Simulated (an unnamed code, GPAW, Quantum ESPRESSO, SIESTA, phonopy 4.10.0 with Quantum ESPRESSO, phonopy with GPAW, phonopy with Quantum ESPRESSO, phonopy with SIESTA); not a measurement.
## Sr3Nb (Pm-3m): zone-centre modes from displaced atoms

Aim: the zone-centre modes of Sr3Nb (Pm-3m) from the forces on displaced atoms, in more than one program.

Calculated with Quantum ESPRESSO 7.5; DFT LDA, scalar-relativistic, plane waves, JTH PAW pseudopotentials (first level).

The structure was built from a prototype and need not be the compound's stable phase.

## (1) Starting point

The structure is cubic, space group Pm-3m (No. 221). The conventional cell has a = 5.601 Å, b = 5.601 Å, c = 5.601 Å, α = 90.00°, β = 90.00°, γ = 90.00°. Nb has 12 Sr at 3.96 Å nearest. Nearest to Sr lie 8 Sr at 3.96 Å and 4 Nb at 3.96 Å. Farther neighbours are not listed.

## (2) A probe with smearing

A cheap run with smearing and empty bands tells whether the crystal has a gap, which sets the smearing width and the k meshes later on.

This step: DFT LDA, scalar-relativistic, plane waves, PAW; PAW set soft_1 (unnamed code).

Contents of input.yaml:

```yaml
crystal:
  lattice:
    - [5.60068019, 0.0, 0.0]
    - [0.0, 5.60068019, 0.0]
    - [0.0, 0.0, 5.60068019]
  atoms:
    - { symbol: Nb, position: [0.0, 0.0, 0.0] }
    - { symbol: Sr, position: [0.0, 0.5, 0.5] }
    - { symbol: Sr, position: [0.5, 0.0, 0.5] }
    - { symbol: Sr, position: [0.5, 0.5, 0.0] }
kpoints:
  mp_grid: { grid: [4, 4, 4] }
hamiltonian:
  xc: lda
  pseudopotentials: { kind: paw, paw: { folder: soft_1 }, xc_functional: pbe }
scf:
  occupations: { method: gaussian, width: 0.1 }
output:
  forces: true
  stress: true
  eigenvalues: true
```

Launch:

```bash
$ dft run input.yaml --threads 4 --pin off --max-ram 9216MiB --backend cpu --events-out ev --progress --plain --runs-dir out
```

Numbers of over 12 decimals in the logs are rounded to 6 here.

Log:

```text
Engine: dft, aarch64-unknown-linux-gnu
Pseudopotentials: kind: paw
Pseudopotential: Nb, paw, valence charge 13, recommended cutoff 420 eV (normal), soft_1/Nb.paw
Pseudopotential: Sr, paw, valence charge 10, recommended cutoff 420 eV (normal), soft_1/Sr.paw
Functional definition: SPW92
  exchange = slater_x
  correlation = pw_c
Crystal: 4 atoms, lattice volume = 175.680 Å³
Basis set: ecut = 420 eV, 3407 PW (Γ)
Bands: 26, of which v1, the nominal top of the filled ones, is band 22 counted from 1 (21 counted from 0)
Symmetry: 48 space group operations
Space group: Pm-3m (ITA 221), of the structure as read, at distance tolerance 5.6e-5 Å
k-points: 10 of 64
Non-local potential: Nb, projectors of the file, l = 0: 3, l = 1: 2, l = 2: 2, l = 3: 1
Non-local potential: Sr, projectors of the file, l = 0: 3, l = 1: 2, l = 2: 2
PAW form: soft (Blöchl's): semilocal exchange-correlation on the pseudo side does not see the compensation charge
[...]
E_smearing   = -0.065299  (= −TS)
  E_closure    = -0.000000  (closes the sum)
  Σ components = -14771.377721   (vs F -14771.377721, Δ=0.00e0)
--- Forces (eV/Å), atoms counted from 1 ---
  atom   1  Nb    -0.00000000    -0.00000000     0.00000000
  atom   2  Sr    -0.00000000     0.00000000    -0.00000000
  atom   3  Sr    -0.00000000     0.00000000    -0.00000000
  atom   4  Sr    -0.00000000     0.00000000     0.00000000
  max |Σ_I F_I| component: 8.81e-30 eV/Å
--- Stress (GPa, compression-positive) ---
       -4.505223       0.000000       0.000000
        0.000000      -4.505223      -0.000000
        0.000000       0.000000      -4.505223
  P = ⅓ Tr σ = -4.5052 GPa (-45.052 kbar)
--- Band table (eV; the first three rows and the last of 10) ---
  k-point 0: bands = [... 18 lower, 5.1771, 5.1771, 5.7865, 5.7865, 5.7865, 7.8443, 7.8443, 7.8443]
  k-point 1: bands = [... 18 lower, 5.4027, 5.5015, 5.9068, 5.9115, 5.9115, 7.0482, 7.3779, 7.3779]
  k-point 2: bands = [... 18 lower, 5.6703, 6.0593, 6.0950, 6.0950, 6.2032, 6.5168, 7.0090, 7.0090]
  k-point 9: bands = [... 18 lower, 4.9106, 4.9106, 6.5254, 6.5254, 6.7208, 6.7208, 6.7208, 6.7693]
[key lines of the parts left out:]
SCF converged after 12 iterations
Free energy (F): -14771.377721 eV
Fermi energy:    6.083129 eV
```

Elapsed: 1.2 s, on 4 threads of Arm Neoverse V1, shared host; peak memory 0.41 GiB; 4.2 s of CPU time.

Worked out from the results:

| Quantity | Value |
| --- | --- |
| pressure | -4.505 GPa |
| volume per atom | 43.92 Å³ |
| gap on the k-mesh | 0 eV |

No gap opens on this mesh, so smearing is kept; the start stands at -4.5 GPa.

## (3) The level's own cell, Quantum ESPRESSO LDA

A level has its own equilibrium cell, which is sought here; levels that aren't relaxed below take the first one's cell. Plane waves with JTH PAW potentials: the basis doesn't move with the atoms and converges with the cutoff.

This step: DFT LDA, scalar-relativistic, plane waves, JTH PAW pseudopotentials (Quantum ESPRESSO 7.5).

Contents of relax.py:

```python
import os
import numpy as np
from ase.io import read, write
from ase.calculators.espresso import Espresso, EspressoProfile
from ase.constraints import FixSymmetry
from ase.optimize import BFGS
from ase.filters import FrechetCellFilter

def calculator(label):
    return Espresso(profile=EspressoProfile(command='mpirun -n 4 pw.x -nk 4', pseudo_dir=os.path.abspath('pseudo')), directory=label,
                    pseudopotentials={'Nb': 'Nb.upf', 'Sr': 'Sr.upf'}, kpts=(8, 8, 8),
                    input_data=dict(ecutwfc=54.0, ecutrho=270.0, occupations='smearing', smearing='fd', degauss=0.00735, conv_thr=1e-10,
                                    mixing_beta=0.7, electron_maxstep=200, tprnfor=True, tstress=True, disk_io='none'))

atoms = read('POSCAR')
atoms.set_constraint(FixSymmetry(atoms, symprec=1e-3))
atoms.calc = calculator('relax')
opt = BFGS(FrechetCellFilter(atoms), trajectory='relax.traj')
if not opt.run(fmax=0.002, steps=80):
    raise RuntimeError('relaxation not converged')
print('cell', atoms.cell.cellpar().round(4), 'volume per atom', round(atoms.get_volume() / len(atoms), 4))
```

Contents of POSCAR:

```
Nb Sr
 1.0000000000000000
     5.6006801900000003    0.0000000000000000    0.0000000000000000
     0.0000000000000000    5.6006801900000003    0.0000000000000000
     0.0000000000000000    0.0000000000000000    5.6006801900000003
 Nb  Sr 
   1   3
Direct
  0.0000000000000000  0.0000000000000000  0.0000000000000000
  0.0000000000000000  0.5000000000000000  0.5000000000000000
  0.5000000000000000  0.0000000000000000  0.5000000000000000
  0.5000000000000000  0.5000000000000000  0.0000000000000000
```

Launch:

```bash
$ python relax.py
```

Log:

```text
[clock times left out]
Step          Energy          fmax
BFGS:    0   -14750.795979        1.195933
BFGS:    1   -14750.856029        1.151325
BFGS:    2   -14751.373447        0.554056
BFGS:    3   -14751.496539        0.128713
BFGS:    4   -14751.502970        0.009856
BFGS:    5   -14751.502993        0.000122
cell [ 5.1057  5.1057  5.1057 90.     90.     90.    ] volume per atom 33.2739
```

Relaxation path:

| step | energy less that of the first step (eV) | volume (Å³) |
| --- | --- | --- |
| 1 | 0.0000 | 175.68 |
| 2 | -0.0601 | 173.44 |
| 3 | -0.5775 | 149.28 |
| 4 | -0.7006 | 129.89 |
| 5 | -0.7070 | 133.34 |
| 6 | -0.7070 | 133.10 |

| conventional cell, symmetrised | before | after | change |
| --- | --- | --- | --- |
| a (Å) | 5.601 | 5.106 | -8.8 % |
| b (Å) | 5.601 | 5.106 | -8.8 % |
| c (Å) | 5.601 | 5.106 | -8.8 % |
| volume (Å³/atom) | 43.92 | 33.27 | -24.2 % |

Final coordinates:

```xyz
4
Lattice="5.1057 0.0000 0.0000 0.0000 5.1057 0.0000 0.0000 0.0000 5.1057" Properties=species:S:1:pos:R:3 pbc="T T T"
Nb    0.0000    0.0000    0.0000
Sr    0.0000    2.5528    2.5528
Sr    2.5528    0.0000    2.5528
Sr    2.5528    2.5528    0.0000
```

Numbers from this step:

| Property | Result |
| --- | --- |
| volume per atom | 33.27 Å³ |

The cutoff is raised for this step, since the stress converges more slowly than the forces and a low one would shrink the cell.

## (4) Displaced cells, Quantum ESPRESSO LDA (own cell)

At the zone centre all cells move alike, so single atoms of the unit cell are moved, by 0.03 Å along the few directions that symmetry leaves unlike.

Contents of forces.py:

```python
import os
import numpy as np
from ase.io import read, write
from ase.calculators.espresso import Espresso, EspressoProfile
from glob import glob

def calculator(label):
    return Espresso(profile=EspressoProfile(command='mpirun -n 4 pw.x -nk 4', pseudo_dir=os.path.abspath('pseudo')), directory=label,
                    pseudopotentials={'Nb': 'Nb.upf', 'Sr': 'Sr.upf'}, kpts=(8, 8, 8),
                    input_data=dict(ecutwfc=40.0, ecutrho=200.0, occupations='smearing', smearing='fd', degauss=0.00735, conv_thr=1e-10,
                                    mixing_beta=0.7, electron_maxstep=200, tprnfor=True, tstress=False, disk_io='none'))

forces = []
for name in sorted(glob('POSCAR-*')):
    atoms = read(name, format='vasp')
    atoms.calc = calculator(name.replace('POSCAR', 'disp'))
    forces.append(atoms.get_forces())
    print(name, 'energy', round(atoms.get_potential_energy(), 6), 'eV  largest force', round(float(abs(forces[-1]).max()), 5), 'eV/A', flush=True)
np.save('forces.npy', np.array(forces))
```

Contents of POSCAR:

```
Nb Sr
 1.0000000000000000
     5.1056937000000007    0.0000000000000000    0.0000000000000000
     0.0000000000000000    5.1056937000000007    0.0000000000000000
     0.0000000000000000    0.0000000000000000    5.1056937000000007
 Nb  Sr 
   1   3
Direct
  0.0000000000000000  0.0000000000000000  0.0000000000000000
  0.0000000000000000  0.5000000000000000  0.5000000000000000
  0.5000000000000000  0.0000000000000000  0.5000000000000000
  0.5000000000000000  0.5000000000000000  0.0000000000000000
```

Contents of displace.py:

```python
import phonopy
from phonopy.interface.calculator import read_crystal_structure, write_supercells_with_displacements

cell, info = read_crystal_structure('POSCAR', interface_mode='vasp')
ph = phonopy.Phonopy(cell, supercell_matrix=[1, 1, 1], primitive_matrix='P')
ph.generate_displacements(distance=0.03)
write_supercells_with_displacements('vasp', ph.supercell, ph.supercells_with_displacements)
ph.save('phonopy_disp.yaml')
print(len(ph.supercells_with_displacements), 'displaced supercells of', len(ph.supercell), 'atoms')
```

Launch:

```bash
$ python displace.py
$ python forces.py
```

Log:

```text
POSCAR-001 energy -14751.477367 eV  largest force 0.06869 eV/A
POSCAR-002 energy -14751.476805 eV  largest force 0.0922 eV/A
```

The largest force components lie between 0.069 and 0.092 eV/Å. The forces are taken at 40 Ry, well under the cutoff of the relaxation, so they carry a larger basis error.

## (5) Force constants by phonopy, Quantum ESPRESSO LDA (own cell)

Forces over shifts give the constants, symmetry fills in the rest, and the drift of the forces is removed so that the acoustic modes vanish at Γ.

Contents of phonons.py:

```python
import numpy as np
import phonopy

ph = phonopy.load('phonopy_disp.yaml', produce_fc=False, is_nac=False)
f = np.load('forces.npy')
ph.forces = f - f.mean(axis=1, keepdims=True)
ph.produce_force_constants()
ph.symmetrize_force_constants()
ph.run_qpoints([[0, 0, 0]])
print('THz', np.round(ph.qpoints.frequencies[0], 3))
ph.set_irreps([0, 0, 0], degeneracy_tolerance=0.05)
ph.show_irreps()
```

Launch:

```bash
$ python phonons.py
```

Log:

```text
THz [-0.    -0.     0.     2.688  2.688  2.688  2.829  2.829  2.829  4.261
  4.261  4.261]

-------------------------------
  Irreducible representations
-------------------------------
q-point: [0. 0. 0.]
Point group: m-3m
Point group at q-point: m-3m

Original rotation matrices:

     1         2         3         4         5         6
 --------  --------  --------  --------  --------  --------
  1  0  0  -1  0  0   0 -1  0   0  1  0  -1  0  0   1  0  0
  0  1  0   0 -1  0   1  0  0  -1  0  0   0 -1  0   0  1  0
  0  0  1   0  0 -1   0  0  1   0  0 -1   0  0  1   0  0 -1

     7         8         9        10        11        12
 --------  --------  --------  --------  --------  --------
  0  1  0   0 -1  0   1  0  0  -1  0  0   0 -1  0   0  1  0
 -1  0  0   1  0  0   0 -1  0   0  1  0  -1  0  0   1  0  0
  0  0  1   0  0 -1   0  0 -1   0  0  1   0  0 -1   0  0  1

    13        14        15        16        17        18
 --------  --------  --------  --------  --------  --------
 -1  0  0   1  0  0   0  1  0   0 -1  0   0  0  1   0  0 -1
  0  1  0   0 -1  0   1  0  0  -1  0  0   1  0  0  -1  0  0
  0  0 -1   0  0  1   0  0 -1   0  0  1   0  1  0   0 -1  0

    19        20        21        22        23        24
 --------  --------  --------  --------  --------  --------
  0  0  1   0  0 -1   0  0  1   0  0 -1   0  0  1   0  0 -1
  0 -1  0   0  1  0  -1  0  0   1  0  0   0  1  0   0 -1  0
  1  0  0  -1  0  0   0 -1  0   0  1  0  -1  0  0   1  0  0

    25        26        27        28        29        30
 --------  --------  --------  --------  --------  --------
  0  0 -1   0  0  1   0  0 -1   0  0  1   0  0 -1   0  0  1
  1  0  0  -1  0  0   0 -1  0   0  1  0  -1  0  0   1  0  0
  0 -1  0   0  1  0  -1  0  0   1  0  0   0  1  0   0 -1  0

    31        32        33        34        35        36
 --------  --------  --------  --------  --------  --------
  0  0 -1   0  0  1   0  1  0   0 -1  0   1  0  0  -1  0  0
[...]
37        38        39        40        41        42
 --------  --------  --------  --------  --------  --------
[...]
43        44        45        46        47        48
 --------  --------  --------  --------  --------  --------
[...]
Transformation matrix:

 1.000  0.000  0.000
 0.000  1.000  0.000
 0.000  0.000  1.000

Rotation matrices after transformation matrix:

     E         i        C4        S4       C4^2       sgh
 --------  --------  --------  --------  --------  --------
[...]
C4        S4       C4^2       sgh       C2        sgd
 --------  --------  --------  --------  --------  --------
[...]
C4^2       sgh       C2        sgd       C3        S6
 --------  --------  --------  --------  --------  --------
[...]
C2        sgd       C3        S6        C4        S4
 --------  --------  --------  --------  --------  --------
[...]
C3        S6        C2        sgd       C3        S6
 --------  --------  --------  --------  --------  --------
[...]
C4        S4        C3        S6        C4        S4
 --------  --------  --------  --------  --------  --------
[...]
0  1  0   0 -1  0   0  0  1   0  0 -1   0  0  1   0  0 -1
  1  0  0  -1  0  0   1  0  0  -1  0  0   0 -1  0   0  1  0

    C3        S6        C2        sgd       C3        S6
 --------  --------  --------  --------  --------  --------
  0 -1  0   0  1  0  -1  0  0   1  0  0   0 -1  0   0  1  0
  0  0  1   0  0 -1   0  0  1   0  0 -1   0  0 -1   0  0  1
 -1  0  0   1  0  0   0  1  0   0 -1  0   1  0  0  -1  0  0

    C2        sgd       C3        S6        C4        S4
 --------  --------  --------  --------  --------  --------
 -1  0  0   1  0  0   0  1  0   0 -1  0   1  0  0  -1  0  0
  0  0 -1   0  0  1   0  0 -1   0  0  1   0  0 -1   0  0  1
  0 -1  0   0  1  0  -1  0  0   1  0  0   0  1  0   0 -1  0

Character table:

  1 (  -0.000): T1u
    ( 3,   0.0) ( 3, 180.0) ( 1,   0.0) ( 1, 180.0) ( 1, 180.0) ( 1,   0.0)
    ( 1,   0.0) ( 1, 180.0) ( 1, 180.0) ( 1,   0.0) ( 1, 180.0) ( 1,   0.0)
    ( 1, 180.0) ( 1,   0.0) ( 1, 180.0) ( 1,   0.0) ( 0,   0.0) ( 0,   0.0)
    ( 1, 180.0) ( 1,   0.0) ( 0,   0.0) ( 0,   0.0) ( 1,   0.0) ( 1, 180.0)
    ( 0,   0.0) ( 0,   0.0) ( 1, 180.0) ( 1,   0.0) ( 0,   0.0) ( 0,   0.0)
    ( 1,   0.0) ( 1, 180.0) ( 0,   0.0) ( 0,   0.0) ( 1,   0.0) ( 1, 180.0)
    ( 0,   0.0) ( 0,   0.0) ( 1, 180.0) ( 1,   0.0) ( 0,   0.0) ( 0,   0.0)
    ( 1, 180.0) ( 1,   0.0) ( 0,   0.0) ( 0,   0.0) ( 1,   0.0) ( 1, 180.0)

  4 (   2.688): T2u
    ( 3,   0.0) ( 3, 180.0) ( 1, 180.0) ( 1,   0.0) ( 1, 180.0) ( 1,   0.0)
    ( 1, 180.0) ( 1,   0.0) ( 1, 180.0) ( 1,   0.0) ( 1,   0.0) ( 1, 180.0)
    ( 1, 180.0) ( 1,   0.0) ( 1,   0.0) ( 1, 180.0) ( 0,   0.0) ( 0,   0.0)
    ( 1,   0.0) ( 1, 180.0) ( 0,   0.0) ( 0,   0.0) ( 1, 180.0) ( 1,   0.0)
    ( 0,   0.0) ( 0,   0.0) ( 1,   0.0) ( 1, 180.0) ( 0,   0.0) ( 0,   0.0)
    ( 1, 180.0) ( 1,   0.0) ( 0,   0.0) ( 0,   0.0) ( 1, 180.0) ( 1,   0.0)
    ( 0,   0.0) ( 0,   0.0) ( 1,   0.0) ( 1, 180.0) ( 0,   0.0) ( 0,   0.0)
    ( 1,   0.0) ( 1, 180.0) ( 0,   0.0) ( 0,   0.0) ( 1, 180.0) ( 1,   0.0)

  7 (   2.829): T1u
[...]
10 (   4.261): T1u
    ( 3,   0.0) ( 3, 180.0) ( 1,   0.0) ( 1, 180.0) ( 1, 180.0) ( 1,   0.0)
    ( 1,   0.0) ( 1, 180.0) ( 1, 180.0) ( 1,   0.0) ( 1, 180.0) ( 1,   0.0)
    ( 1, 180.0) ( 1,   0.0) ( 1, 180.0) ( 1,   0.0) ( 0,   0.0) ( 0,   0.0)
    ( 1, 180.0) ( 1,   0.0) ( 0,   0.0) ( 0,   0.0) ( 1,   0.0) ( 1, 180.0)
    ( 0,   0.0) ( 0,   0.0) ( 1, 180.0) ( 1,   0.0) ( 0,   0.0) ( 0,   0.0)
    ( 1,   0.0) ( 1, 180.0) ( 0,   0.0) ( 0,   0.0) ( 1,   0.0) ( 1, 180.0)
    ( 0,   0.0) ( 0,   0.0) ( 1, 180.0) ( 1,   0.0) ( 0,   0.0) ( 0,   0.0)
    ( 1, 180.0) ( 1,   0.0) ( 0,   0.0) ( 0,   0.0) ( 1,   0.0) ( 1, 180.0)
```

Worked out from the results:

```yaml
highest_optical_zone_centre_mode_no_lo_to_term: 142.1 cm⁻¹
lowest_optical_zone_centre_mode: 89.66 cm⁻¹
```

No LO-TO term; unit eigenvectors of the mass-weighted matrix. Modes at Γ, with each element's share of the kinetic energy:

| mode | frequency (cm⁻¹) | symmetry | Nb % | Sr % |
| --- | --- | --- | --- | --- |
| 1 | 0.0 | T1u | 26 | 74 |
| 2 | 0.0 | T1u | 26 | 74 |
| 3 | 0.0 | T1u | 26 | 74 |
| 4 | 89.7 | T2u | 0 | 100 |
| 5 | 89.7 | T2u | 0 | 100 |
| 6 | 89.7 | T2u | 0 | 100 |
| 7 | 94.3 | T1u | 73 | 27 |
| 8 | 94.3 | T1u | 73 | 27 |
| 9 | 94.3 | T1u | 73 | 27 |
| 10 | 142.1 | T1u | 1 | 99 |
| 11 | 142.1 | T1u | 1 | 99 |
| 12 | 142.1 | T1u | 1 | 99 |

Displacements in mode 6 (89.7 cm⁻¹), the largest set to 1:
```
Nb1  0.00  0.00  0.00
Sr2  0.00 -1.00 -0.45
Sr3  0.03  0.00  0.45
Sr4 -0.03  1.00  0.00
```

Displacements in mode 12 (142.1 cm⁻¹), the largest set to 1:
```
Nb1  0.00  0.13  0.03
Sr2  0.00 -0.57 -0.12
Sr3  0.00  1.00 -0.12
Sr4  0.00 -0.57  0.21
```

The lowest optical mode at Γ lies at 90 cm⁻¹.

## (6) Displaced cells, GPAW LDA

Plane waves don't move with the atoms and converge with the cutoff; the PAW setups add fixed atomic parts.

This step: DFT LDA, scalar-relativistic, plane waves, GPAW PAW setups (GPAW 26.7.0).

Contents of forces.py:

```python
import os
import numpy as np
from ase.io import read, write
from gpaw import GPAW, PW, FermiDirac
from glob import glob
from ase.parallel import parprint, world

def calculator(label):
    return GPAW(mode=PW(500), xc='LDA', kpts={'size': (8, 8, 8), 'gamma': True}, occupations=FermiDirac(0.1),
                convergence={'forces': 1e-4, 'density': 1e-7}, maxiter=200, txt=label + '.txt')

forces = []
for name in sorted(glob('POSCAR-*')):
    atoms = read(name, format='vasp')
    atoms.calc = calculator(name.replace('POSCAR', 'disp'))
    forces.append(atoms.get_forces())
    parprint(name, 'energy', round(atoms.get_potential_energy(), 6), 'eV  largest force', round(float(abs(forces[-1]).max()), 5), 'eV/A', flush=True)
if world.rank == 0:
    np.save('forces.npy', np.array(forces))
```

POSCAR is that of step 4.

displace.py is that of step 4.

Launch:

```bash
$ python displace.py
$ mpirun -n 4 gpaw python forces.py
```

Log:

```text
POSCAR-001 energy -13.703802 eV  largest force 0.06989 eV/A
POSCAR-002 energy -13.703241 eV  largest force 0.09337 eV/A
```

Worked out from the results:

```yaml
net_force_left_over_by_displaced_cell: 0, 0 eV/Å
```

The largest force components lie between 0.070 and 0.093 eV/Å.

[end of part 1 of 2]

[Host names and launcher messages were left out of these logs when they were recorded.]

[Logs are printed without paths, hosts, clocks, repeated set-up lines and the standing remarks that a program may print on its own settings, such as how far it seeks lower states.]

[Hosts, paths, dates, database ids (printed as entryN), source tags and the programs' standing remarks are cut or masked in the printed files.]
